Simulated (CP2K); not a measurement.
## Core excitations of methyl acetate

Aim: the absorption lines of gas-phase methyl acetate (C K edge), atom by atom, and how they depend on functional, basis and the core-level correction.

Calculated with CP2K 2026.2; linear-response TDDFT with core-valence separation, all-electron GAPW.

**1. The structure**

Bond lengths: C1–O2 1.428 Å, O2–C3 1.361 Å, C3–C4 1.498 Å, C3–O5 1.223 Å, C1–H6 1.095 Å, C1–H7 1.094 Å, C1–H8 1.095 Å, C4–H9 1.094 Å, C4–H10 1.093 Å, C4–H11 1.093 Å. Angles: C1–O2–C3 113.9°, O2–C1–H6 110.5°, O2–C1–H7 108.0°, O2–C1–H8 110.5°, H6–C1–H7 108.4°, H6–C1–H8 110.8°, H7–C1–H8 108.4°, O2–C3–C4 110.0°, O2–C3–O5 125.6°, C4–C3–O5 124.4°, C3–C4–H9 109.4°, C3–C4–H10 109.8°, C3–C4–H11 109.8°, H9–C4–H10 108.6°.

**2. Geometry**

The start structure is a rough guess, built from the bonding pattern.

The input, run.inp:

```
&GLOBAL
  PROJECT mol
  RUN_TYPE GEO_OPT
  PRINT_LEVEL LOW
  PREFERRED_DIAG_LIBRARY SCALAPACK
&END GLOBAL
&MOTION
  &GEO_OPT
    OPTIMIZER BFGS
    MAX_ITER 60
    MAX_FORCE 6.0E-4
    MAX_DR 6.0E-3
    RMS_DR 3.0E-3
  &END GEO_OPT
&END MOTION
&FORCE_EVAL
  &DFT
    BASIS_SET_FILE_NAME BASIS_MOLOPT_UZH
    POTENTIAL_FILE_NAME POTENTIAL_UZH
    CHARGE 0
    &MGRID
      CUTOFF 320
      REL_CUTOFF 40
    &END MGRID
    &SCF
      EPS_SCF 1.0E-6
      MAX_SCF 60
    &END SCF
    &XC
      &XC_FUNCTIONAL PBE
      &END XC_FUNCTIONAL
    &END XC
  &END DFT
  &SUBSYS
    &CELL
      ABC 12 12 12
      PERIODIC XYZ
    &END CELL
    &TOPOLOGY
      &CENTER_COORDINATES
      &END CENTER_COORDINATES
    &END TOPOLOGY
    &COORD
      C     1.820600    0.267300    0.148300
      O     0.469100    0.160000    0.597100
      C    -0.420600   -0.120400   -0.394200
      C    -1.804900   -0.213100    0.170800
      O    -0.143800   -0.276000   -1.575100
      H     1.921300    1.083700   -0.573700
      H     2.448500    0.492400    1.014900
      H     2.156700   -0.679400   -0.286200
      H    -2.510500   -0.438600   -0.634000
      H    -2.085600    0.741500    0.622600
      H    -1.850800   -1.017400    0.909400
    &END COORD
    &KIND C
      BASIS_SET TZV2P-MOLOPT-PBE-GTH-q4
      POTENTIAL GTH-PBE-q4
    &END KIND
    &KIND O
      BASIS_SET TZV2P-MOLOPT-PBE-GTH-q6
      POTENTIAL GTH-PBE-q6
    &END KIND
    &KIND H
      BASIS_SET TZV2P-MOLOPT-PBE-GTH-q1
      POTENTIAL GTH-PBE-q1
    &END KIND
  &END SUBSYS
&END FORCE_EVAL
```

The run is started by

```
$ OMP_NUM_THREADS=4 cp2k.psmp -i run.inp -o run.out
```

Numbers of over 12 decimals in the logs are rounded to 6 here.

The program printed:

```text
 [... set-up and first SCF ...]
    14 DIIS/Diag.  0.42E-06    0.8     0.00000059       -52.6911737533 -3.52E-11
  *** SCF run converged in    14 steps ***
  Electronic density on regular grids:        -29.9999999723        0.0000000277
  Core density on regular grids:               29.9999999983       -0.0000000017
  Total charge density on r-space grids:        0.0000000260
  Total charge density g-space grids:           0.0000000260
  Overlap energy of the core charge distribution:               2.09921e-06
[...]
Total charge density on r-space grids:        0.0000000657
  Total charge density g-space grids:           0.0000000657
  Overlap energy of the core charge distribution:               2.01303e-06
  Self energy of the core charge distribution:               -131.516304
  Core Hamiltonian energy:                                     39.197964
  Hartree energy:                                              53.991081
  Exchange-correlation energy:                                -14.365857
  Total energy:                                               -52.693114
 ENERGY| Total FORCE_EVAL ( QS ) energy [hartree]            -52.693114
```

It took 2.7 min on 4 threads of Arm Neoverse V1, shared host; peak memory 1.1 GiB; 6.7 min of CPU time.

The optimisation converged. Bond lengths (Å): C1–O2 1.450, O2–C3 1.367, C3–C4 1.508, C3–O5 1.219, C–H 1.093 to 1.098.

**3. C K edge, PBEh(45%), aug-cc-pVDZ**

One atom of each bonding pattern is excited: C1 (bonded to O and 3 H), C3 (bonded to C and 2 O) and C4 (bonded to C and 3 H).

The input, run.inp:

```
&GLOBAL
  PROJECT mol
  RUN_TYPE ENERGY
  PRINT_LEVEL LOW
  PREFERRED_DIAG_LIBRARY SCALAPACK
&END GLOBAL
&FORCE_EVAL
  &DFT
    BASIS_SET_FILE_NAME EMSL_BASIS_SETS
    POTENTIAL_FILE_NAME POTENTIAL
    AUTO_BASIS RI_XAS MEDIUM
    CHARGE 0
    &MGRID
      CUTOFF 300
      REL_CUTOFF 50
      NGRIDS 5
    &END MGRID
    &QS
      METHOD GAPW
    &END QS
    &POISSON
      PERIODIC NONE
      PSOLVER WAVELET
    &END POISSON
    &SCF
      SCF_GUESS ATOMIC
      EPS_SCF 1.0E-07
      MAX_SCF 60
    &END SCF
    &XC
      &XC_FUNCTIONAL
        &HYB_GGA_XC_PBEH
          _BETA 0.45
        &END HYB_GGA_XC_PBEH
      &END XC_FUNCTIONAL
      &HF
        FRACTION 0.45
        &MEMORY
          MAX_MEMORY 6000
        &END MEMORY
      &END HF
    &END XC
    &XAS_TDP
      &DONOR_STATES
        DEFINE_EXCITED BY_INDEX
        ATOM_LIST 1 3 4
        STATE_TYPES 1s 1s 1s
        N_SEARCH 5
        LOCALIZE
      &END DONOR_STATES
      TAMM_DANCOFF T
      N_EXCITED 30
      GRID C 150 200
      &KERNEL
        RI_REGION 3
        &XC_FUNCTIONAL
          &HYB_GGA_XC_PBEH
            _BETA 0.45
          &END HYB_GGA_XC_PBEH
        &END XC_FUNCTIONAL
        &EXACT_EXCHANGE
          FRACTION 0.45
        &END EXACT_EXCHANGE
      &END KERNEL
    &END XAS_TDP
    &LOCALIZE
    &END LOCALIZE
  &END DFT
  &SUBSYS
    &CELL
      ABC 13 13 13
      PERIODIC NONE
    &END CELL
    &TOPOLOGY
      &CENTER_COORDINATES
      &END CENTER_COORDINATES
    &END TOPOLOGY
    &COORD
      C     1.851201    0.258926    0.107485
      O     0.483275    0.165731    0.579841
      C    -0.437471   -0.119639   -0.389043
      C    -1.824054   -0.204293    0.196935
      O    -0.141717   -0.280179   -1.561067
      H     1.944755    1.060112   -0.636404
      H     2.448905    0.480775    0.996115
      H     2.163882   -0.689036   -0.347849
      H    -2.542105   -0.427022   -0.596948
      H    -2.086348    0.742778    0.686048
      H    -1.860323   -0.988153    0.964888
    &END COORD
    &KIND C
      BASIS_SET aug-cc-pVDZ
      POTENTIAL ALL
    &END KIND
    &KIND O
      BASIS_SET aug-cc-pVDZ
      POTENTIAL ALL
    &END KIND
    &KIND H
      BASIS_SET aug-cc-pVDZ
      POTENTIAL ALL
    &END KIND
  &END SUBSYS
&END FORCE_EVAL
```

The program printed:

```text
[banner, memory and clock lines left out]
 [... set-up lines ...]
 [... banner ...]
 TOTAL NUMBERS AND MAXIMUM NUMBERS
  Total number of            - Atomic kinds:                                   3
                             - Atoms:                                         11
                             - Shell sets:                                    70
                             - Shells:                                        75
                             - Primitive Cartesian functions:                127
                             - Cartesian basis functions:                    179
                             - Spherical basis functions:                    169
  Maximum angular momentum of the orbital basis functions:                     2
 SCF PARAMETERS         Density guess:                                    ATOMIC
                        max_scf:                                              60
                        max_scf_history:                                       0
                        max_diis:                                              4
                        eps_scf:                                        1.00E-07
                        eps_scf_history:                                0.00E+00
                        eps_diis:                                       1.00E-01
                        eps_eigval:                                     1.00E-05
                        level_shift [a.u.]:                             0.000000
                        Mixing method:                           DIRECT_P_MIXING
                        No outer SCF
 Extrapolation method: initial_guess
 Number of electrons:                                                         40
 Number of occupied orbitals:                                                 20
 Number of molecular orbitals:                                                20
 Number of orbital functions:                                                169
 Number of independent orbital functions:                                    169
 SCF WAVEFUNCTION OPTIMIZATION
  Step     Update method      Time    Convergence         Total energy    Change
     1 P_Mix/Diag. 0.40E+00    7.2     0.54033865      -269.1815939826 -2.69E+02
     2 P_Mix/Diag. 0.40E+00    1.9     0.32258766      -268.5906156703  5.91E-01
     3 P_Mix/Diag. 0.40E+00    1.9     0.19397195      -268.3432940114  2.47E-01
     4 P_Mix/Diag. 0.40E+00    1.9     0.11682010      -268.2361249142  1.07E-01
     5 P_Mix/Diag. 0.40E+00    1.9     0.07171675      -268.1871599336  4.90E-02
     6 DIIS/Diag.  0.49E-02    1.9     0.05101055      -268.1634722759  2.37E-02
     7 DIIS/Diag.  0.14E-02    1.9     0.00047492      -268.1364297725  2.70E-02
     8 DIIS/Diag.  0.12E-02    1.9     0.00165377      -268.1364322165 -2.44E-06
     9 DIIS/Diag.  0.12E-02    1.9     0.00039037      -268.1364346318 -2.42E-06
    10 DIIS/Diag.  0.33E-03    1.9     0.00013336      -268.1364350297 -3.98E-07
    11 DIIS/Diag.  0.57E-04    1.9     0.00002921      -268.1364350828 -5.31E-08
    12 DIIS/Diag.  0.25E-04    1.9     0.00001193      -268.1364350857 -2.92E-09
    13 DIIS/Diag.  0.13E-04    1.9     0.00000491      -268.1364350860 -3.00E-10
    14 DIIS/Diag.  0.40E-05    1.9     0.00000228      -268.1364350861 -6.73E-11
    15 DIIS/Diag.  0.30E-05    1.9     0.00000113      -268.1364350861 -7.28E-12
    16 DIIS/Diag.  0.67E-06    1.9     0.00000024      -268.1364350861 -3.30E-12
    17 DIIS/Diag.  0.19E-06    1.9     0.00000009      -268.1364350861 -9.09E-13
  *** SCF run converged in    17 steps ***
  Electronic density on regular grids:        -30.6852616455        9.3147383545
  Core density on regular grids:               40.0000000000       -0.0000000000
  Hard and soft densities (Lebedev):         -189.7666018750     -180.4518630289
  Total Rho_soft + Rho1_hard - Rho1_soft      -40.0000004916
  Total charge density (r-space):              -0.0000004916
  Total Rho_soft + Rho0_soft (g-space):        -0.0000005708
  Overlap energy of the core charge distribution:               6.11534e-06
  Self energy of the core charge distribution:               -241.621324
  Core Hamiltonian energy:                                    -32.090458
  Hartree energy:                                              81.243248
  Exchange-correlation energy:                                 -8.732971
  Hartree-Fock Exchange energy:                               -15.340362
  GAPW| Exc from hard and soft atomic rho1:                   -11.297323
  GAPW| local Eh = 1 center integrals:                        -40.297251
  Total energy:                                              -268.136435
  !===========================================================================!
  !                              XAS TDP                                      !
  !    Starting TDDFPT driven X-rays absorption spectroscopy calculations     !
  !===========================================================================!
  # Create and initialize the XAS_TDP environment
 LOCALIZE| The spread relative to a set of orbitals is computed
 LOCALIZE| Orbitals to be localized: Those with index between          1 and        5
 LOCALIZE| Spread defined by the Berry phase operator
 LOCALIZE| Optimal unitary transformation generated by Jacobi algorithm
  XAS_TDP| Reference calculation: Restricted Closed-Shell Kohn-Sham
  XAS_TDP| Tamm-Dancoff Approximation (TDA): On
  XAS_TDP| Transition Dipole Representation: VELOCITY
  XAS_TDP| EPS_PGF_XAS: 1.0E-05 (= EPS_PGF_ORB)
  XAS_TDP| EPS_FILTER: 1.0E-10
  XAS_TDP| Radial Grid(s) Info: Kind,  na,  nr
                                   C, 150, 200
  XAS_TDP| RI Region's Radius:  3.00 Ang
  XAS_TDP| XC Kernel Functional(s) used for the kernel:
 [... set-up lines ...]
  XAS_TDP| Exact Exchange Kernel: Yes
  EXACT_EXCHANGE| Scale: 0.450
  EXACT_EXCHANGE| Potential : Coulomb
  EXACT_EXCHANGE| EPS_SCREENING: 1.0E-08
  XAS_TDP| Overlap matrix occupation:  1.00
  # Localizing core orbitals for better identification
    Spread Functional     sum_in -w_i ln(|z_in|^2)    sum_in w_i(1-|z_in|^2)
                          sum_in w_i(1-|z_in|^2)/n
    Initial Spread (Berry) :                 0.4022182485        0.4018393307
                                             0.0803678661
    Localization by iterative Jacobi rotation
    Localization  for spin   1 converged in      2 iterations
    Spread Functional     sum_in -w_i ln(|z_in|^2)    sum_in w_i(1-|z_in|^2)
                          sum_in w_i(1-|z_in|^2)/n
    Total Spread (Berry) :                   0.4021859339        0.4018070850
                                             0.0803614170
  # Diagonalize localized MOs wrt the KS matrix in the subspace of each excited
    atom for better donor state identification.
  # Assign the relevant subset of the    5  lowest energy MOs to excited atoms
                    Associated    Associated        Distance to   MO spread (Ang^2)
  Spin  MO index    atom index     atom kind    MO center (Ang)   -w_i ln(|z_ij|^2)
     1         3             3             C          1.110E-04           2.754E-02
     1         4             1             C          1.023E-04           2.755E-02
     1         5             4             C          1.479E-05           2.757E-02
  # Integrating the xc kernel on the atomic grids ...
      Excited atom, natoms in RI_REGION:
                 1                    7
                 3                   10
                 4                    7
  # Computing the RI 3-center Coulomb integrals ...
  # Computing the RI 3-center Exchange integrals for batch    1(/   2) of 2 atoms of kind: C
  # Start of calculations for donor state of type 1s for atom   3 of kind C
    The following localized MO(s) have been associated with the donor state(s)
    based on the overlap with the components of a minimal STO basis:
                                             Spin   MO index     overlap(sum)
                                                1          3          0.99821
    The next best overlap for spin 1 is 0.00000 for MO with index    1
    Mulliken population analysis retricted to the associated MO(s) yields:
                                                  Spin  MO index     charge
                                                     1         3      0.999
    Calculations done:
    First singlet XAS excitation energy (eV):                283.533229
  # Start of calculations for donor state of type 1s for atom   4 of kind C
    The following localized MO(s) have been associated with the donor state(s)
    based on the overlap with the components of a minimal STO basis:
                                             Spin   MO index     overlap(sum)
                                                1          5          0.99177
    The next best overlap for spin 1 is 0.00000 for MO with index    1
    Mulliken population analysis retricted to the associated MO(s) yields:
                                                  Spin  MO index     charge
                                                     1         5      0.992
    Calculations done:
    First singlet XAS excitation energy (eV):                283.567281
  # Computing the RI 3-center Exchange integrals for batch    2(/   2) of 1 atoms of kind: C
  # Start of calculations for donor state of type 1s for atom   1 of kind C
    The following localized MO(s) have been associated with the donor state(s)
    based on the overlap with the components of a minimal STO basis:
                                             Spin   MO index     overlap(sum)
                                                1          4          0.99426
    The next best overlap for spin 1 is 0.00000 for MO with index    1
    Mulliken population analysis retricted to the associated MO(s) yields:
                                                  Spin  MO index     charge
                                                     1         4      0.994
    Calculations done:
    First singlet XAS excitation energy (eV):                284.922590
  !===========================================================================!
  !     End of TDDFPT driven X-rays absorption spectroscopy calculations      !
  !===========================================================================!
 ENERGY| Total FORCE_EVAL ( QS ) energy [hartree]           -268.136435
```

It took 48 s on 4 threads; peak memory 1.9 GiB; 2.2 min of CPU time.

169 basis functions. The leading line of an atom is its first one with 35 % of the strongest within 2.5 eV of its lowest line over the strength cut. The first lines with a strength over 0.0015, states within 0.01 eV together:

```tsv
atom	energy (eV)	states	strength, one atom
C1 (bonded to O and 3 H)	284.92	1	0.0413
	285.77	1	0.0039
	286.08	1	0.0243
	286.22	1	0.0186
	286.67	1	0.0071
	287.41	1	0.0033
	287.44	1	0.0050
C3 (bonded to C and 2 O)	283.53	1	0.0772
	288.78	1	0.0015
	289.21	1	0.0058
	289.30	1	0.0066
	289.95	1	0.0094
	290.64	2	0.0034
	290.73	1	0.0053
C4 (bonded to C and 3 H)	283.57	1	0.0020
	284.10	1	0.0044
	285.01	1	0.0226
	285.12	1	0.0188
	285.49	1	0.0016
	285.91	1	0.0024
	286.07	1	0.0043
```

On this uncorrected scale the thresholds (GW2X ionisation energy less its shift, from the run below) lie at C1 287.4, C3 289.7 and C4 286.3 eV; lines above them are discretised continuum.

Broadened with Gaussians of full width 0.5 eV, alike atoms added (oscillator strength per eV; rows of zeros left out):

```tsv
E (eV)	sum	C1	C3	C4
283.00	0.007	0.000	0.006	0.000
283.25	0.061	0.000	0.060	0.001
283.50	0.146	0.000	0.142	0.004
283.75	0.091	0.000	0.086	0.005
284.00	0.021	0.000	0.013	0.008
284.25	0.008	0.001	0.001	0.006
284.50	0.015	0.011	0.000	0.004
284.75	0.083	0.056	0.000	0.027
285.00	0.145	0.073	0.000	0.072
285.25	0.080	0.026	0.000	0.054
285.50	0.023	0.009	0.000	0.014
285.75	0.033	0.025	0.000	0.008
286.00	0.085	0.067	0.000	0.017
286.25	0.104	0.070	0.000	0.034
286.50	0.068	0.031	0.000	0.037
286.75	0.036	0.014	0.000	0.021
287.00	0.030	0.006	0.000	0.023
287.25	0.046	0.012	0.000	0.034
287.50	0.072	0.023	0.000	0.049
287.75	0.064	0.026	0.001	0.037
288.00	0.044	0.029	0.002	0.014
288.25	0.053	0.037	0.001	0.015
288.50	0.080	0.051	0.001	0.028
288.75	0.070	0.049	0.004	0.016
289.00	0.040	0.021	0.013	0.006
289.25	0.037	0.008	0.024	0.005
289.50	0.029	0.007	0.017	0.006
289.75	0.024	0.003	0.016	0.005
290.00	0.023	0.001	0.018	0.004
290.25	0.013	0.002	0.009	0.002
290.50	0.015	0.001	0.011	0.002
290.75	0.021	0.002	0.018	0.002
291.00	0.024	0.002	0.021	0.001
291.25	0.044	0.001	0.037	0.006
291.50	0.052	0.001	0.040	0.010
291.75	0.035	0.001	0.025	0.009
```

[end of part 1 of 3]

[Banner, clock and machine lines of the logs are left out without a mark of their own.]

[Logs are printed without paths, hosts, clocks, repeated set-up lines and the standing remarks that a program may print on its own settings, such as how far it seeks lower states.]

[Hosts, paths, dates, database ids (printed as entryN), source tags and the programs' standing remarks are cut or masked in the printed files.]
